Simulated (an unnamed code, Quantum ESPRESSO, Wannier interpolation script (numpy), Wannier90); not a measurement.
**free-standing square Ni monolayer, spacing 2.976 A: anisotropy of the anomalous Hall effect**

The moments of free-standing square Ni monolayer, spacing 2.976 A are set along different axes. Does the Hall vector follow them, and does its size change?

Program: the unnamed code. Level of theory: PBE, plane waves, spinors with spin–orbit coupling; Wannier interpolation. Results are calculated unless marked as measured.

## Step 1: Starting point

The cell holds 1 atom: 1 Ni. Cell: a = 2.976 Å, b = 2.976 Å, c = 14.000 Å, α = 90.0°, β = 90.0°, γ = 90.0°. model lattice. Vacuum lies along c.

Coordinates:

```cif
data_structure
_symmetry_space_group_name_H-M 'P 1'
_symmetry_Int_Tables_number 1
_cell_length_a 2.9760
_cell_length_b 2.9760
_cell_length_c 14.0000
_cell_angle_alpha 90.000
_cell_angle_beta 90.000
_cell_angle_gamma 90.000
_cell_volume 123.99
loop_
_atom_site_label
_atom_site_type_symbol
_atom_site_fract_x
_atom_site_fract_y
_atom_site_fract_z
_atom_site_occupancy
Ni1 Ni 0.00000 0.00000 0.50000 1
```

 

## Step 2: SCF on spinors, the unnamed code

Anomalous and spin Hall currents need spin–orbit coupling here, so the states are spinors from the start. The run fixes the density and the energy scale for the windows of the Wannier step. With the coupling on, the direction of the moments lowers the symmetry and decides which components may be finite. A path through the zone is solved too, as a test for the model.

Starting order: parallel moments, majority spin along (0.00, 0.00, 1.00).

Contents of input.yaml:

```yaml
crystal:
  lattice:
    - [2.976, 0.0, 0.0]
    - [0.0, 2.976, 0.0]
    - [0.0, 0.0, 14.0]
  atoms:
    - { symbol: Ni, position: [0.0, 0.0, 0.5], spin: 1.0, spin_axis: [0.0, 0.0, 1.0] }
kpoints:
  mp_grid: { grid: [7, 7, 1] }
  band_path:
    path: [[0.0, 0.0, 0.0], [0.0, 0.5, 0.0], [0.5, 0.5, 0.0], [0.0, 0.0, 0.0]]
    npoints: 15
scf:
  occupations: { method: fermi_dirac, width: 0.05 }
  n_extra_bands: 10
  max_iter: 120
hamiltonian:
  xc: pbe
  pseudopotentials: { kind: nc_fr }
magnetization:
  noncollinear: true
  spin_orbit: true
basis:
  ecutwfc: 1070.0
output:
  write_bands: true
  eigenvalues: true
checkpoint:
  write: ck
```

Run with:

```
$ dft run input.yaml --threads 2 --pin off --max-ram 6144MiB --backend cpu --events-out ev --progress --plain --runs-dir out
```

Numbers of over 12 decimals in the logs are rounded to 6 here.

Output:

```text
Warning: basis.ecutwfc = 1070 eV is below the records' recommended 1333.357926 eV, and the density's cutoff is lower with it unless basis.ecutrho_ratio is high enough to keep the records' density cutoff: compare with a run at a higher cutoff
scf.n_extra_bands = 10 over 18 filled bands (N_el = 18.0): the run solves 28 bands
Engine: dft, aarch64-unknown-linux-gnu
Pseudopotentials: kind: nc_fr
[...]
k-point 0: bands = [... 14 lower, -3.7543, -3.6322, -3.2435, -2.5781, -2.5648, -2.4929, -0.8029, -0.8002, ... 6 higher]
  k-point 1: bands = [... 14 lower, -3.6877, -3.6837, -3.2002, -2.7192, -2.6292, -2.5180, -0.3859, -0.3459, ... 6 higher]
  k-point 2: bands = [... 14 lower, -3.6351, -3.3599, -3.0979, -2.9891, -2.7686, -2.5029, 0.7414, 0.8053, ... 6 higher]
  k-point 9: bands = [... 14 lower, -2.9996, -2.9404, -2.9130, -2.5179, 0.6284, 0.7301, 2.4676, 2.5193, ... 6 higher]
[key lines of the parts left out:]
SCF converged after 16 iterations
Magnetization: |M| = 0.9672 μB,  M = (+0.0000, -0.0000, +0.9672) μB
Free energy (F): -4562.273323 eV
Fermi energy:    -2.686961 eV
```

Run time: 48 s. Hardware: 2 threads of Arm Neoverse V2, shared host; peak memory 0.95 GiB; 95 s of CPU time.

Read from the output:

| Quantity | Value |
| --- | --- |
| Fermi energy | -2.687 eV |
| magnetization | 0.9672 μB |

The run ends ferromagnetic, in the typed pattern.

The cutoff lies under the one recommended for these potentials, to save time; total energies need not be converged at it.

## Step 3: Wannier functions

The dense sums are done on a tight-binding model made from this coarse mesh. The frozen window covers the Fermi energy, where the model has to be best; the outer window reaches high to give the trial orbitals states to project on.

Trial orbitals: Ni 4s, Ni 4p and Ni 3d (18 spinor functions). The windows are counted from the Fermi energy of the run before: outer to 38.0 eV above it, frozen to 3.0 eV.

input.yaml, the sections that differ from step 2:

```yaml
kpoints:
  mp_grid: { grid: [7, 7, 1] }
checkpoint:
  read: ck
  post_process_only: true
output:
  wannier:
    kmesh: [5, 5, 1]
    projections:
      - { species: Ni, l: s, shell: 4 }
      - { species: Ni, l: p, shell: 4 }
      - { species: Ni, l: d, shell: 3 }
    seedname: w
    disentanglement:
      window: [-6.1, 35.31]
      frozen_window: [-6.1, 0.31]
      conv_tol: 1.0e-07
      mix: 1.0
    minimise: true
    conv_tol: 1.0e-05
    max_iter: 1500
    write_tb: true
    ahc: { kmesh: [15, 15, 1], sigma_tolerance_s_per_cm: 50.0 }
# crystal, scf, hamiltonian, magnetization, basis: as in step 2
```

Output:

```text
[...]
Ni: the file doesn't list 4p, so it is added from the neutral free atom
[...]
Crystal: 1 atoms, lattice volume = 123.992 Å³
Basis set: ecut = 1070 eV, 9787 PW (Γ)
Bands: 28, of which v1, the nominal top of the filled ones, is band 18 counted from 1 (17 counted from 0)
Symmetry: 8 space group operations + 8 with time reversal
[...]
k-points: 10 of 49 (time reversal used)
[...]
Wannier search: line search 1 of at most 1500: gauge-dependent spread (as the search counts it) 8.4584168 Å², largest recent change 2.5e0 Å² and fall left 2.6e-2 Å² against conv_tol 1.0e-5 Å², 0 stops escaped
WARN: <dir> by an estimate from the overlaps, the levels of the selected subspace lie 0.025 eV from the frozen bands on average, midway between mesh points. Up to 0.02 eV counts as a good interpolation. More projections, another frozen window or a finer output.wannier.kmesh can bring them closer
[key lines of the parts left out:]
Magnetization: |M| = 0.9672 μB,  M = (+0.0000, -0.0000, +0.9672) μB
Free energy (F): -4562.273323 eV
Fermi energy:    -2.686961 eV
```

Run time: 5.8 min. Hardware: 2 threads; peak memory 2.3 GiB; 11 min of CPU time.

Numbers from this step:

* gauge-invariant spread: 13.43 Å²
* total spread: 17.24 Å²
* line searches of the spread: 51
* subspace iterations: 39
* mean miss of frozen states between mesh points: 0.02494 eV

The run warns that some states missed the solver's threshold; the test on the path below shows whether that reached the model.

## Step 4: Berry-phase sums

Now the model is summed over the zone. Several meshes show the convergence; the finer ones use the symmetry of the state to skip equivalent points.

A script picks the subspace from the projections, lowers the spread by a short descent, and takes spin and orbital operators from the orthonormalised projections. Pairs of states closer than 0.02 eV are damped in the spin and orbital sums (the key broadening serves the optics alone). Meshes are rounded to multiples of the Wannier mesh, and the results are averaged over the point group, which imposes its zeros and equalities. The tops of the windows are set anew from the energies on the Wannier mesh. The cell holds 14.0 Å along the normal, vacuum included. Logs give S/cm of that cell; tables and results give the sheet's conductance, and components with a current or field along the normal have no meaning. The axis is that of the majority spin, which the programs print as a positive magnetization.

Contents of berry.in:

```
seed = w
model = projections
fermi_energy = -2.68696
temperature = 300
threads = 2
electrons = 10
moments = 0.000 -0.000 0.953
meshes = 55 55 1  115 115 1  175 175 1
reduce_mesh = true
outer_window = -6.1 35.07
frozen_window = -6.1 0.31
subspace_iterations = 15
spread_steps = 150
start = atomic
broadening = 0.05
plane = -0.5 -0.5 -0.0  1 0 0  0 1 0
plane_points = 61
node_window = 0.2
node_mesh = 14
tight_binding_limit = true
bands_file = bands.tsv
path = 0 0 0  0 0.5 0  0.5 0.5 0  0 0 0
check_window = 1.5
```

Run with:

```
$ python berry.py berry.in
```

Output:

```text
Wannier interpolation of Berry-phase quantities

 bands 148, functions 18, k-points 25 (5 5 1), neighbours 6
 states in the outer window: 114 to 139; frozen: 12 to 14
 subspace: Omega_I = 13.3211 A^2 after 15 iterations; least singular value of the projections 2.15e-01; spread descent 26 steps; share on the trial orbitals 0.9628
 total spread 21.6751 A^2
   n      centre (A)                     spread (A^2)
   1    0.0000    0.0000    7.0000     1.9632
   2    0.0000    0.0000    7.0000     1.9780
   3    0.0000    0.0000    7.0000     2.8343
   4    0.0000    0.0000    7.0000     2.8688
   5    0.0000    0.0000    7.0000     1.8059
   6    0.0000    0.0000    7.0000     1.8357
[...]
sums are averaged over 16 operations of the point group (8 with time reversal)
 Fermi level of the model for 10 electrons at 300 K: -2.6940 eV (-7 meV from the typed one)

 bands on the path within 1.5 eV of the Fermi level: miss against the run's own, r.m.s. 15.4 meV, largest 203 meV (782 levels)
 model ready after 3 s

 anomalous Hall conductivity at the Fermi level (S/cm)
   mesh            T = 0: yz          zx          xy    |  T: yz          zx          xy       seconds   points summed
   55   55    1          0.0         0.0       308.8  |         0.0         0.0       338.4       0.8      3025
  115  115    1          0.0         0.0       310.8  |         0.0         0.0       337.7       0.5      1950
  175  175    1          0.0         0.0       315.6  |         0.0         0.0       337.4       1.1      4275
 mesh 55 55 1: spin Hall z:xy x:yz y:zx     112.6       0.8       2.3; orbital     114.8     -63.0    -175.2; Nernst   0.000   0.000   0.677
 mesh 115 115 1: spin Hall z:xy x:yz y:zx     113.3       0.8       2.3; orbital     114.1     -63.0    -173.7; Nernst   0.000   0.000   0.653
 mesh 175 175 1: spin Hall z:xy x:yz y:zx     113.1       0.8       2.3; orbital     114.2     -63.0    -174.0; Nernst   0.000   0.000   0.637
 without the off-diagonal position elements, mesh 115 115 1, at T:         0.0         0.0       333.9
 largest part removed by the averaging on the shifted mesh 55 55 1 (noise of model and mesh): ahc 0, shc 0, ohc 1

 at the Fermi level, T = 300 K: states below 10.000, density of states 4.530 /eV a cell
 anomalous Nernst conductivity yz zx xy (A/(m K)):     0.000     0.000     0.637
 plasma energies xx yy zz (eV):    2.888    2.888    0.000
 spin moment of the model (muB):    0.000    0.000    1.017
 orbital moment about the atoms (muB):   0.0000   0.0000   0.2443
 spin Hall conductivity ((hbar/e) S/cm); rows current, columns field
   x         0.0        0.0        0.0
             0.0        0.0        0.8
             0.0       -2.3        0.0
   y         0.0        0.0       -0.8
             0.0        0.0        0.0
             2.3        0.0        0.0
   z         0.0      113.1        0.0
          -113.1        0.0        0.0
             0.0        0.0        0.0
 orbital (atom-centred) Hall conductivity ((hbar/e) S/cm); rows current, columns field
   x         0.0        0.0        0.0
             0.0        0.0      -63.0
             0.0      174.0        0.0
   y         0.0        0.0       63.0
             0.0        0.0        0.0
          -174.0        0.0        0.0
   z         0.0      114.2        0.0
          -114.2        0.0        0.0
             0.0        0.0        0.0
[...]
curvature map on 61 x 61 points: largest |Omega| x y z (A^2)        0.0        0.0       47.8

 touching points of neighbouring bands within 0.2 eV: 23 found (0 s; the search isn't exhaustive)
    k (fractional)              lower band  E-EF (eV)  Chern number
   0.2985  -0.4889   0.0000        9      -0.135 line or unresolved
  -0.4889   0.2985   0.0000        9      -0.135 line or unresolved
  -0.2734   0.2335   0.0000       11      -0.049 line or unresolved
   0.2335  -0.2734   0.0000       11      -0.049 line or unresolved
   0.2997  -0.2070   0.0000       11      -0.014 line or unresolved
  -0.2070   0.2997   0.0000       11      -0.014 line or unresolved
  -0.1191  -0.3597   0.0000       11       0.121 line or unresolved
  -0.3597  -0.1191   0.0000       11       0.121 line or unresolved
  -0.3341  -0.3471   0.0000        9      -0.177 line or unresolved
   0.2616   0.2445   0.0000       11      -0.057 line or unresolved
   0.2445   0.2616   0.0000       11      -0.057 line or unresolved
   0.1526  -0.3405   0.0000       11       0.073 line or unresolved
  -0.3405   0.1526   0.0000       11       0.073 line or unresolved
  -0.2583  -0.2476   0.0000       11      -0.058 line or unresolved
  -0.2476  -0.2583   0.0000       11      -0.058 line or unresolved
  -0.2987  -0.4830   0.0000        9      -0.136 line or unresolved
  -0.4830  -0.2987   0.0000        9      -0.136 line or unresolved
   0.0925   0.3723   0.0000       11       0.153 line or unresolved
   0.3723   0.0925   0.0000       11       0.153 line or unresolved
  -0.3264   0.3582   0.0000        9      -0.174 line or unresolved
   0.3582  -0.3264   0.0000        9      -0.174 line or unresolved
  -0.1208   0.3589   0.0000       11       0.119 line or unresolved
   0.3589  -0.1208   0.0000       11       0.119 line or unresolved

 done after 7 s
```

The job ended after 7.5 s (2 threads; peak memory 0.29 GiB; 10 s of CPU time).

The model follows the run's bands within 1.5 eV of the Fermi energy to 15 meV r.m.s. and 203 meV at worst, inside the 50 and 400 meV that were set as limits.

On the meshes from coarse to fine the Hall conductance at 300 K reads 1.223, 1.220 and 1.219 e²/h. The last step changes it by under 1 %, so at the Fermi energy the sum has settled for this model.

On the meshes from coarse to fine the spin Hall component z:xy at 300 K reads 0.407, 0.409 and 0.409 (hbar/e) e²/h. The last step changes it by under 1 %, so at the Fermi energy the sum has settled for this model.

T = 300 K, mesh [175, 175, 1]. Anomalous Hall conductivity, xy against shift of the Fermi energy, zero at the neutral filling:

```tsv
shift of the Fermi energy (eV)	anomalous Hall conductivity, xy (e²/h)
-1.50	1.53
-1.40	0.027
-1.35	-0.957
-1.25	-1.72
-1.20	-1.93
-1.10	-1.61
-1.00	-0.371
-0.95	-0.348
-0.85	-0.471
-0.75	-1.43
-0.70	-1.87
-0.60	-1.86
-0.55	-1.32
-0.45	-0.043
-0.35	0.531
-0.30	0.216
-0.20	1.22
-0.10	1.77
-0.05	1.46
0.00	1.22
0.05	1.14
0.10	1.09
0.20	0.659
0.30	0.265
0.35	0.204
0.45	0.147
0.55	0.115
0.60	0.103
0.70	0.084
0.75	0.076
0.85	0.064
0.95	0.054
1.00	0.05
1.10	0.044
1.20	0.038
1.25	0.036
1.35	0.032
1.40	0.03
1.50	0.027
```

T = 300 K, mesh [175, 175, 1]. The spin Hall conductivity, z:xy by shift of the Fermi energy, zero at the neutral filling:

shift of the Fermi energy (eV), spin Hall conductivity, z:xy ((hbar/e) e²/h) and a bar from the least value:
```
    -1.50     -0.885 
    -1.40     -0.464 ########
    -1.30      0.240 #####################
    -1.20      0.612 ############################
    -1.10      0.525 ###########################
    -1.00     -0.073 ###############
    -0.90     -0.285 ###########
    -0.80     -0.420 #########
    -0.65     -0.862 
    -0.55     -0.544 ######
    -0.45     -0.078 ###############
    -0.35     -0.019 ################
    -0.25      0.081 ##################
    -0.15      0.700 ##############################
    -0.05      0.480 ##########################
     0.00      0.409 ########################
     0.05      0.382 ########################
     0.15      0.186 ####################
     0.25      0.080 ##################
     0.35      0.107 ###################
     0.45      0.093 ###################
     0.55      0.079 ##################
     0.65      0.068 ##################
     0.80      0.055 ##################
     0.90      0.048 ##################
     1.00      0.043 ##################
     1.10      0.039 #################
     1.20      0.035 #################
     1.30      0.032 #################
     1.40      0.029 #################
     1.50      0.027 #################
```

## Step 5: SCF on spinors, the unnamed code

The moments are set along another axis, and the chain is run anew.

Starting order: parallel moments, majority spin along (1.00, 0.00, 0.00).

input.yaml, the sections that differ from step 3:

```yaml
crystal:
  lattice:
    - [2.976, 0.0, 0.0]
    - [0.0, 2.976, 0.0]
    - [0.0, 0.0, 14.0]
  atoms:
    - { symbol: Ni, position: [0.0, 0.0, 0.5], spin: 1.0, spin_axis: [1.0, 0.0, 0.0] }
kpoints:
  mp_grid: { grid: [7, 7, 1] }
  band_path:
    path: [[0.0, 0.0, 0.0], [0.0, 0.5, 0.0], [0.5, 0.5, 0.0], [0.0, 0.0, 0.0]]
    npoints: 15
output:
  write_bands: true
  eigenvalues: true
checkpoint:
  write: ck
# scf, hamiltonian, magnetization, basis: as in step 3
```

Run with:

```
$ dft run input.yaml --threads 2 --pin off --max-ram 6144MiB --backend cpu --events-out ev --progress --plain --runs-dir out
```

Output:

```text
[...]
Crystal: 1 atoms, lattice volume = 123.992 Å³
Basis set: ecut = 1070 eV, 9787 PW (Γ)
Bands: 28, of which v1, the nominal top of the filled ones, is band 18 counted from 1 (17 counted from 0)
Symmetry: 4 space group operations + 4 with time reversal
[...]
k-points: 16 of 49
Projection manifold: j_resolved (fully-relativistic pseudo-atomic orbitals)
[...]
k-point 0: bands = [... 14 lower, -3.7518, -3.6135, -3.2409, -2.5947, -2.5441, -2.4996, -0.8007, -0.8004, ... 6 higher]
  k-point 1: bands = [... 14 lower, -3.7304, -3.6220, -3.2001, -2.7168, -2.6408, -2.5093, -0.3861, -0.3439, ... 6 higher]
  k-point 2: bands = [... 14 lower, -3.6265, -3.3467, -3.1281, -2.9636, -2.7721, -2.4995, 0.7413, 0.8074, ... 6 higher]
  k-point 15: bands = [... 14 lower, -3.0475, -2.9675, -2.8621, -2.5215, 0.6274, 0.7324, 2.4672, 2.5206, ... 6 higher]
[key lines of the parts left out:]
SCF converged after 20 iterations
Magnetization: |M| = 0.9748 μB,  M = (+0.9748, +0.0000, -0.0000) μB
Free energy (F): -4562.274517 eV
Fermi energy:    -2.687007 eV
```

The job ended after 69 s (2 threads; peak memory 1 GiB).

Read from the output:

| Item | Value |
| --- | --- |
| Fermi energy | -2.687 eV |
| magnetization | 0.9748 μB |

The run ends ferromagnetic, in the typed pattern.

(Continued in part 2 of 2.)

[Logs and program files are shortened in this print: banners, set-up blocks, solver, clock and traceback lines can be left out without a mark of their own.]

[Logs are printed without paths, hosts, clocks, repeated set-up lines and the standing remarks that a program may print on its own settings, such as how far it seeks lower states.]

[Hosts, paths, dates, database ids (printed as entryN), source tags and the programs' standing remarks are cut or masked in the printed files.]

[Where a cell is said to come from a database of computed structures, the database is the Materials Project.]

[Lattice constants of own cells that a recipe calls measured were typed without a cited source.]

[This study's Quantum ESPRESSO runs used version 7.5.]
